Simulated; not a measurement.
Entries from a set of simulations; values are calculated unless marked as measured.

### Al(100) / 6.0 Å vacuum / Al(100): current against voltage

The cell holds 24 atoms: 24 Al. Cell: a = 2.862 Å, b = 2.862 Å, c = 64.528 Å, α = 90.0°, β = 90.0°, γ = 90.0°. It derives from Al. Regions: left lead, 12 atoms (12 Al); right lead, 12 atoms (12 Al). Vacuum lies along c.

| Quantity | Value |
| --- | --- |
| method | plane-wave DFT, PBE, PAW files; density and current solved under bias between two reservoirs (Landauer), atoms on ideal sites (and 1 further level or step) |
| program | unnamed code |
| settings of one run | cutoff 420 eV, 7×7×1 k-mesh, Fermi-Dirac occupations, smearing width 0.1 eV, left face Al(100), right face Al(100), gap width 6 A, plane to plane |
| cost | 2 runs, 7 min in all on 8 threads of Arm Neoverse V1, shared host (the runs of this entry) |
| notes | The program’s warnings: xc potential rough in thin density. |
| conductance at 0 V | 5.0e12 S/m² |
| current density at 0.3 V | 1.74e12 A/m² |
| current density at 0.6 V | 3.68e12 A/m² |
| current density at 1 V | 5.57e12 A/m² |
| current density at 1.5 V | 8.78e12 A/m² |
| current density at 2 V | 1.16e13 A/m² |
| current density at 2.5 V | 1.49e13 A/m² |
| current density at 3 V | 1.94e13 A/m² |
| voltage drop at 3 V | 2.97 V |

The junction passes 1.9e13 A/m² at 3 V and has a conductance of 5.0e12 S/m² at 0 V. With 0.0053 G0 per surface cell the junction is in the tunnelling regime.

[Hosts, paths, dates, database ids (printed as entryN), source tags and the programs' standing remarks are cut or masked in the printed files.]
